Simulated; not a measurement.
## Simulated STM of Mo2NCl2 MXene, 2 layers, AA

Aim: Tersoff-Hamann images and vacuum spectra of Mo2NCl2 MXene, 2 layers, AA.

Calculated with an electronic-structure code; plane-wave DFT, PBE-D3(BJ), built-in PAW, in the first sound run; inputs show where later runs differ.

## 1. Set-up

The cell holds 10 atoms: 4 Cl, 4 Mo and 2 N. Cell: a = 2.953 Å, b = 2.953 Å, c = 60.151 Å, α = 90.0°, β = 90.0°, γ = 120.0°. Vacuum lies along c.

## 2. Relaxing the slab

The starting cell is a guess, so the in-plane lattice and the atoms are relaxed first, with the slab cut off from its images along the normal.

input.yaml

```yaml
crystal:
  lattice:
    - [2.953236, 0.0, 0.0]
    - [-1.476618, 2.5575773994, 0.0]
    - [0.0, 0.0, 60.1512247207]
  atoms:
    - { symbol: Cl, position: [0.3333333333, 0.6666666667, 0.3790446513] }
    - { symbol: Mo, position: [0.6666666667, 0.3333333333, 0.4072658213], spin: 1.0 }
    - { symbol: "N", position: [0.0, 0.0, 0.4266381325] }
    - { symbol: Mo, position: [0.3333333333, 0.6666666667, 0.4460104437], spin: 1.0 }
    - { symbol: Cl, position: [0.6666666667, 0.3333333333, 0.4742316136] }
    - { symbol: Cl, position: [0.3333333333, 0.6666666667, 0.5257683864] }
    - { symbol: Mo, position: [0.6666666667, 0.3333333333, 0.5539895563], spin: 1.0 }
    - { symbol: "N", position: [0.0, 0.0, 0.5733618675] }
    - { symbol: Mo, position: [0.3333333333, 0.6666666667, 0.5927341787], spin: 1.0 }
    - { symbol: Cl, position: [0.6666666667, 0.3333333333, 0.6209553487] }
  periodic: [true, true, false]
magnetization:
  spin_polarized: true
kpoints:
  mp_grid: { grid: [11, 11, 1] }
hamiltonian:
  xc: pbe
  dispersion: d3bj
scf:
  occupations: { method: fermi_dirac, width: 0.05 }
  convergence: { dr2_threshold: 1.0e-09 }
relax:
  f_tol: 0.015
  max_steps: 90
  cell: {}
output:
  write_potential: true
  write_density: true
  volumetric_format: npy
```

Command:

```sh
dft run input.yaml --threads 4 --pin off --max-ram 12288MiB --backend cpu --events-out ev --progress --plain --runs-dir out
```

Numbers of over 12 decimals in the logs are rounded to 6 here.

Output:

```text
Warning: relax.cell: scf.convergence.dr2_threshold = 1e-9 eV is looser than the 1.65902785174e-10 eV advised for a relaxation that steers and ends on the stress (1e-10 eV for each atom of the cell: 10, times the square of relax.cell.stress_2d_tol = 0.05 N/m over 24.6 Å (the atoms' height at the walk's start and 5 Å past either face), 2.037e-2 GPa, over a crystal's default 0.05). What an SCF threshold leaves in a stress goes as its square root, and in the free energy as the threshold itself, and one threshold admits the most on a small cell: [figures from the program's tests cut] Set scf.convergence.dr2_threshold to 1.65902785174e-10 eV or tighter. [rest of the remark cut]
Engine: dft, aarch64-unknown-linux-gnu
Pseudopotentials: kind: paw
Pseudopotential: Cl, paw, valence charge 7, recommended cutoff 420 eV (normal), Cl.paw
Pseudopotential: Mo, paw, valence charge 14, recommended cutoff 420 eV (normal), Mo.paw
Pseudopotential: N, paw, valence charge 5, recommended cutoff 420 eV (normal), N.paw
Functional definition: PBE
  parameter kappa = 0.804
  parameter beta = 0.066725
  exchange = pbe_x(kappa = kappa, mu = beta*pi^2/3)
  correlation = pbe_c(beta = beta)
Crystal: 10 atoms, lattice volume = 454.330 Å³
Basis set: ecut = 420 eV, 8685 PW (Γ), exchange–correlation on 40×40×810 points (8 copies of the dense FFT grid, shifted against one another)
Bands: 59, of which v1, the nominal top of the filled ones, is band 47 counted from 1 (46 counted from 0)
Symmetry: 12 space group operations
Space group: P-3m1 (ITA 164), of the structure as read, at distance tolerance 7.7e-5 Å
Magnetic group: BNS 164.85 (UNI 1315), of the structure as read, at distance tolerance 7.7e-5 Å
k-points: 16 of 121
Non-local potential: Cl, projectors of the file, l = 0: 2, l = 1: 2, l = 2: 2
Non-local potential: Mo, projectors of the file, l = 0: 3, l = 1: 2, l = 2: 2, l = 3: 1
Non-local potential: N, projectors of the file, l = 0: 2, l = 1: 2, l = 2: 1
PAW form: soft (Blöchl's): semilocal exchange-correlation on the pseudo side does not see the compensation charge
PAW one-centre angular grid: Cl, 110 points (default); XC on 64 Gauss nodes
PAW one-centre angular grid: Mo, 590 points (default); XC on 64 Gauss nodes
PAW one-centre angular grid: N, 110 points (default); XC on 64 Gauss nodes
Initial density: superposition of atomic densities (neutral atoms: chi_scale 0, normalization atom)
Starting moments: Σ|m| = 4 μB on 4 of 10 sites
Initial wavefunctions: pseudopotential atomic-orbital guess
Functional: x = pbe(κ = 0.804, μ = 0.219515), c = pbe(β = 0.066725)
SCF iter   1: F=—  HF=-24923.874594 eV  |F-HF|=—  |Δ(HF+E_count)|=         —  Δρ=3.97e-2 (↑3.97e-2 ↓3.50e-2)  dr2=3.58e1  dr2_m=2.00e-1  M=2.082 μB ∫|m|=2.120 μB  β_m=0.30  ethr=3.10e-3  ⟨swp⟩=14.7  Hψ=13705  notcnv=0  defer=10
Mixer restart at iter 1: flushing history
preconditioner: auto → LDOS  [metal: Δε(μ)=0.004 eV  Ē_g=10.467 eV  σ=0.050 eV  W_gap=0.02  n_scr=40 (ndim 8)  ℏωp=13.7 eV  f_vac=0.701  D(μ)=9.37/eV (n_scr^D=36)]
spin=Collinear: LDOS preconditioning applied to the charge; magnetization (m = ρ↑ − ρ↓) channel mixes plain (no charge-response kernel on spin).
SCF iter   2: F=—  HF=-24918.548302 eV  |F-HF|=—  |Δ(HF+E_count)|=    5.33e0  Δρ=2.81e-2 (↑2.81e-2 ↓2.45e-2)  dr2=1.86e1  dr2_m=1.30e-1  M=1.855 μB ∫|m|=1.892 μB  β_m=0.63  ethr=3.10e-3  ⟨swp⟩=3.2  Hψ=4050  notcnv=0  defer=85
SCF iter   3: F=—  HF=-24914.304569 eV  |F-HF|=—  |Δ(HF+E_count)|=    4.24e0  Δρ=5.04e-3 (↑4.26e-3 ↓5.04e-3)  dr2=4.06e-1  dr2_m=2.10e-2  M=1.072 μB ∫|m|=1.100 μB  β_m=0.64  ethr=3.10e-3  ⟨swp⟩=5.0  Hψ=5244  notcnv=1  defer=85
SCF iter   4: F=—  HF=-24914.323235 eV  |F-HF|=—  |Δ(HF+E_count)|=   1.87e-2  Δρ=2.58e-3 (↑1.98e-3 ↓2.58e-3)  dr2=6.28e-2  dr2_m=1.37e-2  M=0.845 μB ∫|m|=0.869 μB  β_m=0.76  ethr=4.31e-4  ⟨swp⟩=4.8  Hψ=4795  notcnv=0  defer=59
SCF iter   5: F=—  HF=-24914.400125 eV  |F-HF|=—  |Δ(HF+E_count)|=         —  Δρ=2.74e-3 (↑2.74e-3 ↓2.52e-3)  dr2=6.74e-3  dr2_m=2.75e-2  M=0.209 μB ∫|m|=0.237 μB  β_m=0.76  ethr=6.68e-5  ⟨swp⟩=3.8  Hψ=4891  notcnv=0  defer=59
SCF iter   6: F=—  HF=-24914.396442 eV  |F-HF|=—  |Δ(HF+E_count)|=   3.68e-3  Δρ=9.83e-4 (↑9.83e-4 ↓9.17e-4)  dr2=5.31e-4  dr2_m=3.68e-3  M=0.087 μB ∫|m|=0.100 μB  β_m=0.88  ethr=7.17e-6  ⟨swp⟩=3.6  Hψ=4798  notcnv=0  defer=58
SCF iter   7: F=—  HF=-24914.397057 eV  |F-HF|=—  |Δ(HF+E_count)|=   6.15e-4  Δρ=3.62e-4 (↑3.46e-4 ↓3.62e-4)  dr2=1.80e-3  dr2_m=2.53e-4  M=0.025 μB ∫|m|=0.029 μB  β_m=0.71  ethr=5.65e-7  ⟨swp⟩=4.4  Hψ=5355  notcnv=0  defer=58
SCF iter   8: F=—  HF=-24914.396469 eV  |F-HF|=—  |Δ(HF+E_count)|=   5.88e-4  Δρ=7.36e-5 (↑7.36e-5 ↓7.27e-5)  dr2=4.45e-6  dr2_m=2.11e-5  M=0.009 μB ∫|m|=0.012 μB  β_m=0.85  ethr=5.65e-7  ⟨swp⟩=3.1  Hψ=4352  notcnv=0  defer=58
SCF iter   9: F=—  HF=-24914.396506 eV  |F-HF|=—  |Δ(HF+E_count)|=   3.70e-5  Δρ=1.69e-5 (↑1.35e-5 ↓1.69e-5)  dr2=6.35e-7  dr2_m=8.14e-7  M=0.002 μB ∫|m|=0.002 μB  β_m=0.92  ethr=4.73e-9  ⟨swp⟩=5.4  Hψ=6700  notcnv=0  defer=58
SCF iter  10: F=—  HF=-24914.396507 eV  |F-HF|=—  |Δ(HF+E_count)|=   1.30e-6  Δρ=3.65e-6 (↑3.65e-6 ↓2.93e-6)  dr2=6.58e-8  dr2_m=2.75e-8  M=0.000 μB ∫|m|=0.000 μB  β_m=0.91  ethr=6.75e-10  ⟨swp⟩=3.3  Hψ=4484  notcnv=0  defer=58
SCF iter  11: F=—  HF=-24914.396508 eV  |F-HF|=—  |Δ(HF+E_count)|=   4.36e-8  Δρ=1.18e-6 (↑1.18e-6 ↓1.11e-6)  dr2=1.71e-8  dr2_m=3.04e-9  M=0.000 μB ∫|m|=0.000 μB  β_m=0.87  ethr=7.00e-11  ⟨swp⟩=3.1  Hψ=4473  notcnv=0  defer=58
SCF iter  12: F=—  HF=-24914.396508 eV  |F-HF|=—  |Δ(HF+E_count)|=   1.35e-8  Δρ=4.78e-7 (↑4.26e-7 ↓4.78e-7)  dr2=2.50e-9  dr2_m=5.05e-10  M=0.000 μB ∫|m|=0.000 μB  β_m=0.82  ethr=1.82e-11  ⟨swp⟩=3.7  Hψ=4994  notcnv=0  defer=58
SCF iter  13: F=-24914.396508 eV  HF=-24914.396508 eV  |F-HF|=1.30e-9  |Δ(HF+E_count)|=   6.43e-9  Δρ=1.58e-7 (↑1.11e-7 ↓1.58e-7)  dr2=1.12e-10  dr2_m=5.62e-11  M=-0.000 μB ∫|m|=0.000 μB  ethr=1.06e-12  ⟨swp⟩=9.2  Hψ=16959  notcnv=0
WARN: the starting moments were not kept: the SCF closed with an absolute magnetisation of 1.0e-5 μB, where they sum to 4 μB in size (4 sites). That is at most 0.1 of that sum. Measured as dr2_m measures the in/out step, that magnetisation stands 1.5e-11 eV from none, at or under the dr2_threshold of 1.0e-9 eV: it is no larger than a step whose dr2_m would equal this threshold. The system may hold no moment; this SCF [...]
SCF 1 converged in 13 iterations: F = -24914.396508 eV  dr2 = 1.12e-10
[...]
relax step   7: F+E_penalty+E_count = -24916.28205630 eV  Δ(F+E_penalty+E_count) = +4.248e-5 eV  max|allowed force component| = 5.051e-3 eV/Å  Δτ_max = 0.0015 Å  P = -0.139 N/m  Ω = 451.427 Å³  energy of the carried Pulay correction = +8.245e-4 eV  fix = [c, alpha, beta]  reactions: c -0.000 N/m  (8 SCF iters, accepted)
[...]
relax step   8: F+E_penalty+E_count = -24916.28210886 eV  Δ(F+E_penalty+E_count) = -5.256e-5 eV  max|allowed force component| = 3.851e-4 eV/Å  Δτ_max = 0.0008 Å  P = -0.000 N/m  Ω = 451.289 Å³  energy of the carried Pulay correction = +8.638e-4 eV  fix = [c, alpha, beta]  reactions: c -0.000 N/m  (7 SCF iters, accepted)
Initial wavefunctions: pseudopotential atomic-orbital guess (no wavefunctions were taken with the density)
iter 1 solved again at ethr=1.37e-7 eV; its pass at ethr=3.10e-3 eV (dr2=1.29e-4 eV) is discarded
SCF iter   1: F=—  HF=-24916.280837 eV  |F-HF|=—  |Δ(HF+E_count)|=         —  Δρ=6.73e-6 (↑6.73e-6 ↓6.73e-6)  dr2=1.45e-7  dr2_m=1.46e-11  M=0.000 μB ∫|m|=0.000 μB  β_m=0.65  ethr=1.37e-7  ⟨swp⟩=7.1  Hψ=23370  notcnv=0
preconditioner: auto → LDOS  [metal: Δε(μ)=0.092 eV  Ē_g=8.721 eV  σ=0.050 eV  W_gap=0.43  n_scr=34 (ndim 8)  ℏωp=13.8 eV  f_vac=0.679  D(μ)=4.42/eV (n_scr^D=24)]
spin=Collinear: LDOS preconditioning applied to the charge; magnetization (m = ρ↑ − ρ↓) channel mixes plain (no charge-response kernel on spin).
SCF iter   2: F=—  HF=-24916.281263 eV  |F-HF|=—  |Δ(HF+E_count)|=   4.26e-4  Δρ=2.44e-6 (↑2.44e-6 ↓2.42e-6)  dr2=5.24e-8  dr2_m=4.44e-12  M=0.000 μB ∫|m|=0.000 μB  β_m=0.50  ethr=1.54e-10  ⟨swp⟩=4.9  Hψ=6513  notcnv=0
SCF iter   3: F=—  HF=-24916.281263 eV  |F-HF|=—  |Δ(HF+E_count)|=   2.19e-8  Δρ=1.24e-6 (↑1.24e-6 ↓1.24e-6)  dr2=3.77e-9  dr2_m=1.91e-12  M=0.000 μB ∫|m|=0.000 μB  β_m=0.64  ethr=5.58e-11  ⟨swp⟩=3.3  Hψ=3444  notcnv=0
SCF iter   4: F=-24916.281263 eV  HF=-24916.281263 eV  |F-HF|=1.31e-10  |Δ(HF+E_count)|=   1.11e-8  Δρ=2.27e-7 (↑2.27e-7 ↓2.25e-7)  dr2=2.31e-10  dr2_m=2.37e-13  M=0.000 μB ∫|m|=0.000 μB  ethr=1.06e-12  ⟨swp⟩=15.0  Hψ=18584  notcnv=0
the starting moments were not kept: the SCF closed with an absolute magnetisation of 1.4e-6 μB, where they sum to 4 μB in size (4 sites). That is at most 0.1 of that sum. Measured as dr2_m measures the in/out step, that magnetisation stands 1.3e-13 eV from none, at or under the dr2_threshold of 1.0e-9 eV: it is no larger than a step whose dr2_m would equal this threshold.
SCF 9 converged in 4 iterations: F = -24916.281263 eV  dr2 = 2.31e-10
relax step   9: F+E_penalty+E_count = -24916.28126281 eV  Δ(F+E_penalty+E_count) = +8.460e-4 eV  max|allowed force component| = 3.777e-4 eV/Å  Δτ_max = 0.0000 Å  P = -0.026 N/m  Ω = 451.289 Å³  fix = [c, alpha, beta]  reactions: c -0.000 N/m  stress off target by 2.61e-2 N/m on what of the cell is left free  SCF on the basis re-selected at this cell (its energy is not comparable with the rows above)  (4 SCF iters)
basis re-selected at this cell: Δ(F+E_penalty+E_count) = +8.460e-4 eV, ΔP = -0.026 N/m vs the last step (what re-selecting the basis moved, of the pressure what is left beyond the Pulay correction that the steps carried, after the strain that the cell walked since its last selection, with what the two solves' SCF thresholds leave and, on support functions, any second-order correction that the steps lacked; it is no m [...]
WARN: The output density's exchange-correlation potential varies sharply where the density is thin. Do not read a vacuum level from v_tot or v_xc, or from such a field of the output density. On a cell that repeats whose density bears no net charge and no dipole along the vacuum's axis use v_es (v_loc + v_h of the components); under efield.dipole_correction with no amplitude use v_es + v_field, which holds any externa [...]
SCF converged after 4 iterations
Magnetization: 0.0000 μB (47.0000 up, 47.0000 down)
Absolute magnetization: 0.0000 μB (∫|ρ↑−ρ↓|, with the PAW one-centre terms)
Spin contamination: 0.0000 ħ² per cell (⟨S²⟩ above its minimum at these occupations)
Per-site moments (μB) at R_I (Å): [(1.4107519479578706e-8, 1.029209), (1.8221643609929493e-7, 0.906836), (-9.896723489562196e-8, 0.906836), (1.7051268495321258e-7, 0.906909), (-1.3766172153203015e-8, 1.027841), (-1.3766172113428095e-8, 1.027841), (1.7051268496399116e-7, 0.906909), (-9.89672348815301e-8, 0.906836), (1.8221643607638833e-7, 0.906836), (1.4107519491259247e-8, 1.029209)]
Free energy (F): -24916.281263 eV
Harris-Foulkes:  -24916.281263 eV  (|F-HF|=1.31e-10)
Internal energy: -24916.242882 eV  (E = F + TS)
E sigma→0 (E₀):  -24916.262072 eV
Entropy (-TS):   -0.038381 eV (-3.838 meV/atom)
Fermi energy:    -4.200049 eV
--- Per-component energies (eV) ---
  E_band       = -2187.163568
  E_kinetic    = 2683.210112
  E_local      = -968325.307332  (includes V_loc(G=0)·N_el)
  E_nonlocal   = 778.674438
  E_hartree    = 482418.667545
  E_xc         = -1285.237249
  E_vxc        = -1561.072169  (∫ρ·V_xc dr)
  E_paw        = -15696.089529  (= ΣΔE_a)
  E_vpaw       = -600.001265  (= ΣTr[D̂ρ^β])
  E_aug_tail   = 0.000705  (compensation charges beyond the density's cutoff)
  E_ewald      = 474513.626580
  E_disp       = -3.788153  (pairwise vdW)
  E_smearing   = -0.038381  (= −TS)
  E_closure    = 0.000000  (closes the sum)
  Σ components = -24916.281263   (vs F -24916.281263, Δ=0.00e0)
--- Forces (eV/Å), atoms counted from 1 ---
  atom   1  Cl     0.00000000    -0.00000000     0.00027017
  atom   2  Mo    -0.00000000     0.00000000    -0.00037768
  atom   3  N     -0.00000000    -0.00000000     0.00037535
  atom   4  Mo     0.00000000    -0.00000000    -0.00015475
  atom   5  Cl    -0.00000000     0.00000000     0.00014629
  atom   6  Cl     0.00000000    -0.00000000    -0.00014629
  atom   7  Mo    -0.00000000     0.00000000     0.00015475
  atom   8  N      0.00000000     0.00000000    -0.00037535
  atom   9  Mo     0.00000000    -0.00000000     0.00037768
  atom  10  Cl    -0.00000000     0.00000000    -0.00027017
  max |Σ_I F_I| component: 4.84e-18 eV/Å
--- 2D stress c σ (N/m, compression-positive) ---
       -0.026096       0.000000      -0.000000
        0.000000      -0.026096      -0.000000
       -0.000000      -0.000000      -0.000000
  P = ½ c Tr σ = -0.0261 N/m
--- Band table (eV; the first three rows and the last of 32) ---
  k-point 0 ↑: bands = [... 43 lower, -5.4453, -5.4375, -5.4375, -4.9364, -4.9148, -4.4973, -4.4973, -4.4963, ... 8 higher]
  k-point 1 ↑: bands = [... 43 lower, -5.6707, -5.2755, -5.2650, -4.8417, -4.8083, -4.5356, -4.5275, -4.3033, ... 8 higher]
  k-point 2 ↑: bands = [... 43 lower, -6.0139, -4.8650, -4.8466, -4.8450, -4.8394, -4.7131, -4.6052, -3.9322, ... 8 higher]
  k-point 15 ↓: bands = [... 43 lower, -4.8976, -4.4610, -4.4549, -4.2392, -4.2367, -3.2138, -3.1947, -3.1685, ... 8 higher]
  the weakly bound empty levels are not read free of the cell's end (no_gap_told)
--- Relaxed structure (8 steps of the walk, 8 accepted, 1 SCFs on fresh bases) ---
  F+E_penalty+E_count = -24916.28126281 eV   max|allowed force component| = 3.777e-4 eV/Å   (the final SCF, on the basis selected at the relaxed cell)
  cell:  # Å, volume = 451.2890 Å³
    - [2.943336, 0.0, 0]
    - [-1.471668, 2.549004, 0]
    - [0, 0, 60.1512247207]
  atoms:
    - { symbol: Cl, position: [0.333333, 0.666667, 0.367043] }
    - { symbol: Mo, position: [0.666667, 0.333333, 0.397414] }
    - { symbol: N, position: [0, 0, 0.420601] }
    - { symbol: Mo, position: [0.333333, 0.666667, 0.443792] }
    - { symbol: Cl, position: [0.666667, 0.333333, 0.474088] }
    - { symbol: Cl, position: [0.333333, 0.666667, 0.525912] }
    - { symbol: Mo, position: [0.666667, 0.333333, 0.556208] }
    - { symbol: N, position: [0, 0, 0.579399] }
    - { symbol: Mo, position: [0.333333, 0.666667, 0.602586] }
    - { symbol: Cl, position: [0.666667, 0.333333, 0.632957] }
```

Run time: 3.1 min. Hardware: 4 threads of Arm Neoverse V1, shared host; peak memory 1.4 GiB.

Relaxation path:

```
step  energy less that of the first step (eV)  largest force component (eV/Å)  volume (Å³)
   1                                   0.0000                          2.1031       454.33
   2                                  -1.5585                          0.3281       473.78
   3                                  -1.7022                          0.5715       467.67
   4                                  -1.8457                          0.3937       452.55
   5                                  -1.8784                          0.1950       448.67
   6                                  -1.8856                          0.0233       450.84
   7                                  -1.8855                          0.0051       451.43
   8                                  -1.8856                          0.0004       451.29
  9*                                  -1.8848                          0.0004       451.29
```

Relaxation steps marked * repeat the geometry before them on a plane-wave basis chosen anew for their cell, so energy and pressure can jump there.

The run keeps the 12 symmetry operations that it works with, so distortions that break them were not tested.

```csv
cell as run,before,after,change
a (Å),2.953,2.943,-0.3 %
b (Å),2.953,2.943,-0.3 %
```

The atoms that moved most (Å, along periodic axes as changes of fractional coordinates times the final cell, across vacuum about the mean position):

```
atom     dx     dy      dz  length
Cl10  0.000  0.000   0.722   0.722
 Cl1  0.000  0.000  -0.722   0.722
 Mo9  0.000  0.000   0.593   0.593
 Mo2  0.000  0.000  -0.593   0.593
  N3  0.000  0.000  -0.363   0.363
  N8  0.000  0.000   0.363   0.363
 Mo7  0.000  0.000   0.133   0.133
 Mo4  0.000  0.000  -0.133   0.133
```

Numbers from this step:

```
energy at zero smearing : -24916.2621 eV
```

The lattice constant a goes from 2.953 to 2.943 Å.

(Continued in part 2 of 4.)

[Logs are printed without paths, hosts, clocks, repeated set-up lines and the standing remarks that a program may print on its own settings, such as how far it seeks lower states.]

[Hosts, paths, dates, database ids (printed as entryN), source tags and the programs' standing remarks are cut or masked in the printed files.]
